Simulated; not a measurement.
# Band gap of GaN (honeycomb bilayer) from density functionals to GW

Aim: the gap of GaN (honeycomb bilayer) at several levels of theory on one structure, with the time that each takes.

Main program and level: unnamed code; density functionals, hybrids and G0W0, plane waves, PAW.

Report form: the programs' logs are mostly left out.

### 1. The starting structure

The cell holds 4 atoms: 2 Ga and 2 N. Cell: a = 3.267 Å, b = 3.267 Å, c = 28.100 Å, α = 90.0°, β = 90.0°, γ = 120.0°. Regions: layer 1 (GaN-hc), 2 atoms (1 Ga and 1 N); layer 2 (GaN-hc), 2 atoms (1 Ga and 1 N). Vacuum lies along c.

As a file:

```cif
data_structure
_symmetry_space_group_name_H-M 'P 1'
_symmetry_Int_Tables_number 1
_cell_length_a 3.2667
_cell_length_b 3.2667
_cell_length_c 28.1000
_cell_angle_alpha 90.000
_cell_angle_beta 90.000
_cell_angle_gamma 120.000
_cell_volume 259.69
loop_
_atom_site_label
_atom_site_type_symbol
_atom_site_fract_x
_atom_site_fract_y
_atom_site_fract_z
_atom_site_occupancy
Ga1 Ga 0.33333 0.66667 0.45896 1
N2 N 0.66667 0.33333 0.45642 1
Ga3 Ga 0.66667 0.33333 0.54104 1
N4 N 0.33333 0.66667 0.54358 1
```

The structure was relaxed with PBE-D3(BJ). The runs that relaxed it are not among those shown. The Coulomb interaction is cut off across the vacuum.

The logs state that the PAW files were generated under PBE.

### 2. PBE on the 6×6×1 mesh

Levels along a band path and on the mesh show where this functional puts the band edges.

This step: DFT, PBE, plane waves, PAW; PAW set soft_1.

File input.yaml:

```yaml
crystal:
  lattice:
    - [3.2666679666, 0.0, 0.0]
    - [-1.6333339833, 2.8290174448, 0.0]
    - [0.0, 0.0, 28.1]
  atoms:
    - { symbol: Ga, position: [0.3333333333, 0.6666666667, 0.4589579169] }
    - { symbol: "N", position: [0.6666666667, 0.3333333333, 0.4564219099] }
    - { symbol: Ga, position: [0.6666666667, 0.3333333333, 0.5410420831] }
    - { symbol: "N", position: [0.3333333333, 0.6666666667, 0.5435780901] }
  periodic: [true, true, false]
kpoints:
  mp_grid: { grid: [6, 6, 1] }
  band_path:
    path:
      - [0, 0, 0]
      - [0.5, 0, 0]
      - [0.3333333333333, 0.3333333333333, 0]
      - [0, 0, 0]
    npoints: 10
hamiltonian:
  xc: pbe
  pseudopotentials: { kind: paw, paw: { folder: soft_1 } }
scf:
  occupations: { method: fermi_dirac, width: 0.02 }
  n_extra_bands: 5
output:
  eigenvalues: true
  write_density: true
  write_potential: true
  elf: true
  volumetric_format: npy
```

Run with:

```
$ dft run input.yaml --threads 4 --pin off --max-ram 17510MiB --backend cpu --events-out ev --progress --plain --runs-dir out
```

Run time: 3.4 s. Hardware: 4 threads of Arm Neoverse N1, shared host; peak memory 0.52 GiB; 13 s of CPU time.

This step gave:

| Property | Result |
| --- | --- |
| filled bands | 18 |
| gap | 2.041 eV |
| valence top at | k = (0.200, 0.200, 0.000) |
| conduction bottom at | Γ |
| least direct gap | 2.382 eV |
| cell height | 28.1 Å |
| thickness between outer atoms | 2.449 Å |
| ionisation potential (top face) | 5.331 eV |
| electron affinity (top face) | 3.290 eV |

Over mesh and path the gap is 2.041 eV, from k = (0.200, 0.200, 0.000) to k = Γ. The least direct gap found is 2.382 eV, at k = Γ. On the 6×6×1 mesh alone the same run gives 2.104 eV, so that mesh misses an edge of PBE: 2.104 − 2.041 = +0.063 eV. The program's warnings for this run: xc potential rough in thin density.

### 3. PBE+SOC on the 6×6×1 mesh

This run has two-component orbitals with spin-orbit coupling.

This step: DFT, PBE with spin-orbit coupling, plane waves, PAW; PAW set soft_1.

File input.yaml:

```yaml
crystal:
  lattice:
    - [3.2666679666, 0.0, 0.0]
    - [-1.6333339833, 2.8290174448, 0.0]
    - [0.0, 0.0, 28.1]
  atoms:
    - { symbol: Ga, position: [0.3333333333, 0.6666666667, 0.4589579169] }
    - { symbol: "N", position: [0.6666666667, 0.3333333333, 0.4564219099] }
    - { symbol: Ga, position: [0.6666666667, 0.3333333333, 0.5410420831] }
    - { symbol: "N", position: [0.3333333333, 0.6666666667, 0.5435780901] }
  periodic: [true, true, false]
kpoints:
  mp_grid: { grid: [6, 6, 1] }
  band_path:
    path:
      - [0.0, 0.0, 0.0]
      - [0.5, 0.0, 0.0]
      - [0.3333333333, 0.3333333333, 0.0]
      - [0.2, 0.2, 0.0]
    npoints: 1
hamiltonian:
  xc: pbe
  pseudopotentials: { kind: paw_fr, paw: { folder: soft_1 } }
scf:
  occupations: { method: fixed }
  n_extra_bands: 10
magnetization:
  noncollinear: true
  spin_orbit: true
output:
  eigenvalues: true
```

Run time: 13 s. Hardware: 4 threads; peak memory 1.1 GiB.

This step gave:

| Item | Value |
| --- | --- |
| gap | 2.041 eV |
| valence top at | k = (0.200, 0.200, 0.000) |
| conduction bottom at | Γ |
| least direct gap | 2.379 eV |
| cell height | 28.1 Å |
| thickness between outer atoms | 2.449 Å |
| ionisation potential (top face) | 5.331 eV |
| electron affinity (top face) | 3.290 eV |

Over mesh and listed points the gap is 2.041 eV, from k = (0.200, 0.200, 0.000) to k = Γ. The least direct gap found is 2.379 eV, at k = Γ. On the 6×6×1 mesh alone the same run gives 2.105 eV, so that mesh misses an edge of PBE+SOC: 2.105 − 2.041 = +0.064 eV. PBE+SOC against PBE: 2.041 − 2.041 = +0.000 eV, with the same mesh, set of files (read in its fully relativistic form for the spin-orbit run) and cutoff, and both edges at the same k points. The spin-orbit run sees mesh and listed points alone, so its gap is an upper bound: the coupling can move an edge off these points, and the change over the zone, its sign included where it is small, is not known.

### 4. HSE06 on the 6×6×1 mesh

HSE06 mixes in a quarter of exact exchange at short range.

This step: DFT, HSE06, plane waves, PAW; PAW set soft_1.

input.yaml: that of step 3 with these lines changed.

```diff
@@ -21,10 +21,7 @@
 hamiltonian:
-  xc: pbe
-  pseudopotentials: { kind: paw_fr, paw: { folder: soft_1 } }
+  xc: hse06
+  pseudopotentials: { kind: paw, paw: { folder: soft_1 } }
 scf:
   occupations: { method: fixed }
-  n_extra_bands: 10
-magnetization:
-  noncollinear: true
-  spin_orbit: true
+  n_extra_bands: 5
 output:
```

Wall time 73 s (4 threads); peak memory 3 GiB.

Numbers from this step:

```
gap                             : 3.300 eV
valence top at                  : k = (0.200, 0.200, 0.000)
conduction bottom at            : Γ
least direct gap                : 3.607 eV
ionisation potential (top face) : 6.037 eV
electron affinity (top face)    : 2.737 eV
exact-exchange fraction         : 0.25
```

Over mesh and listed points the gap is 3.300 eV, from k = (0.200, 0.200, 0.000) to k = Γ. The least direct gap found is 3.607 eV, at k = Γ. On the 6×6×1 mesh alone the same run gives 3.355 eV, so that mesh misses an edge of HSE06: 3.355 − 3.300 = +0.055 eV. HSE06 against PBE: 3.300 − 2.041 = +1.259 eV, with the same mesh, files and cutoff, and both edges at the same k points.

### 5. G0W0@PBE, 6×6×1 mesh, 383 empty bands, screening to 75 eV, PAW set soft_1 files

G0W0 replaces the xc potential by a self-energy built once from the orbitals of the start. Levels are corrected in the window of bands that the input names, at points of the mesh.

This step: G0W0 on PBE, plane waves, PAW; PAW set soft_1.

input.yaml: that of step 4 with these lines changed.

```diff
@@ -13,11 +13,4 @@
   mp_grid: { grid: [6, 6, 1] }
-  band_path:
-    path:
-      - [0.0, 0.0, 0.0]
-      - [0.5, 0.0, 0.0]
-      - [0.3333333333, 0.3333333333, 0.0]
-      - [0.2, 0.2, 0.0]
-    npoints: 1
 hamiltonian:
-  xc: hse06
+  xc: pbe
   pseudopotentials: { kind: paw, paw: { folder: soft_1 } }
@@ -25,4 +18,8 @@
   occupations: { method: fixed }
-  n_extra_bands: 5
-output:
-  eigenvalues: true
+  convergence: { dr2_threshold: 1.0e-10 }
+gw:
+  n_empty_bands: 383
+  ecut_chi: 75.0
+  qp_bands: [v2, c2]
+  qp_kpoints: band_edges
+  screening: { model: contour_deformation }
```

Wall time 2.3 min (4 threads); peak memory 1.9 GiB; 8.7 min of CPU time.

Numbers from this step:

- bands summed: 401
- plane waves in the screening matrix: 363
- G0W0 gap over the corrected points: 3.755 eV
- k of the valence top: 0.1667, 0.1667, 0
- k of the conduction bottom: 0, 0, 0
- starting gap on the mesh: 2.104 eV
- Z at the valence top: 0.7470
- Z at the conduction bottom: 0.8024
- least direct G0W0 gap over the corrected points: 4.038 eV

Over all 7 irreducible mesh points the G0W0 gap is 3.755 eV, from k = (0.167, 0.167, 0.000) to k = Γ. The PBE gap of this run on the mesh is 2.104 eV. The two states that bound the G0W0 gap lie that far apart at the start, so the correction of the gap is 3.755 − 2.104 = +1.651 eV.

### 6. All levels together

Each gap is the least one over the points named; times are wall times on shared hosts, not benchmarks. A G0W0 time includes the run's own self-consistent start. Runs with listed points see these and the mesh alone, so an edge that moves elsewhere is missed. Rows marked * are further runs, not shown as steps, whose inputs differ from the G0W0 step on the same start in the columns given; solver thresholds can differ too.

| level | mesh | files, cutoff | bands summed, screening | points | gap (eV) | valence top | conduction bottom | least direct gap (eV) | time |
| --- | --- | --- | --- | --- | --- | --- | --- | --- | --- |
| PBE | 6×6×1 | soft_1 PAW, 420 eV | - | mesh and path | 2.041 | (0.200, 0.200, 0.000) | Γ | 2.382 | 3.4 s |
| PBE+SOC | 6×6×1 | soft_1 PAW, 420 eV | - | mesh and listed points | 2.041 | (0.200, 0.200, 0.000) | Γ | 2.379 | 13 s |
| HSE06 | 6×6×1 | soft_1 PAW, 420 eV | - | mesh and listed points | 3.300 | (0.200, 0.200, 0.000) | Γ | 3.607 | 73 s |
| G0W0@PBE* | 6×6×1 | soft_1 PAW, 420 eV | 172, 41 eV | all 7 irreducible mesh points | 3.602 | (0.167, 0.167, 0.000) | Γ | 3.863 | 32 s |
| G0W0@PBE | 6×6×1 | soft_1 PAW, 420 eV | 401, 75 eV | all 7 irreducible mesh points | 3.755 | (0.167, 0.167, 0.000) | Γ | 4.038 | 2.3 min |

### 7. What came out

| Quantity | Value |
| --- | --- |
| PBE, over mesh and path | 2.041 eV |
| PBE+SOC, over mesh and listed points | 2.041 eV |
| HSE06, over mesh and listed points | 3.300 eV |
| G0W0@PBE (401 bands, 6×6×1), over all 7 irreducible mesh points | 3.755 eV |
| known limits | finite bands, screening cutoff and k mesh; no spin-orbit coupling in G0W0; d shells not analysed |

What this shows: The rows run from 2.041 eV (PBE) to 3.755 eV (G0W0@PBE (401 bands, 6×6×1)). They differ in bands and screening cutoff of G0W0 and the points over which the gap was sought as well as in level, so only pairs that share these are like for like. PBE+SOC against PBE: 2.041 − 2.041 = +0.000 eV, with the same mesh, set of files (read in its fully relativistic form for the spin-orbit run) and cutoff, and both edges at the same k points. The spin-orbit run sees mesh and listed points alone, so its gap is an upper bound: the coupling can move an edge off these points, and the change over the zone, its sign included where it is small, is not known. HSE06 against PBE: 3.300 − 2.041 = +1.259 eV, with the same mesh, files and cutoff, and both edges at the same k points. G0W0@PBE (401 bands, 6×6×1) moves the gap of its own start on the mesh by 3.755 − 2.104 = +1.651 eV, between the same two levels. Over mesh and path, PBE puts the valence top at k = (0.200, 0.200, 0.000), where no G0W0 correction was computed. The G0W0 gap over the whole zone is therefore not known from this run; at its settings it can only be equal to or under the 3.755 eV found, and no correction is carried over from another point. For the start itself the gap is 2.041 eV over mesh and path and 2.104 eV on the mesh of the G0W0 run. What spin-orbit coupling does to the G0W0 levels was not computed, so no sum with the G0W0 gap is formed. For G0W0@PBE: from 172 bands and 41 eV to 401 bands and 75 eV the gap moves by 3.755 − 3.602 = +0.153 eV; bands and screening cutoff rise together, so their parts are not told apart. Two runs can't test a law of convergence, so the limit is not known. The G0W0 runs are scalar-relativistic. One-shot GW is known to converge slowly in bands for compounds with shallow d shells. The cell holds Ga; the filling of the d shell and its place against the gap were not analysed here. No pair of G0W0 runs that differ in the mesh alone is shown (6×6×1 is a supercell whose nearest images lie 20 Å apart), so the error from the mesh is not known here. G0W0 is shown with one set of atomic data (soft_1 PAW), so the error from the files is not known here.

[Paths, hosts, dates, memory and timing lines, banners, echoed tables and standing remarks are left out of the program output.]

[Logs are printed without paths, hosts, clocks, repeated set-up lines and the standing remarks that a program may print on its own settings, such as how far it seeks lower states.]

[Runs of the session that timed out or met a known fault of the program may be left out.]

[Cells called generated may have been cut or substituted from an entry of the Crystallography Open Database or the Materials Project.]

[Hosts, paths, dates, database ids (printed as entryN), source tags and the programs' standing remarks are cut or masked in the printed files.]
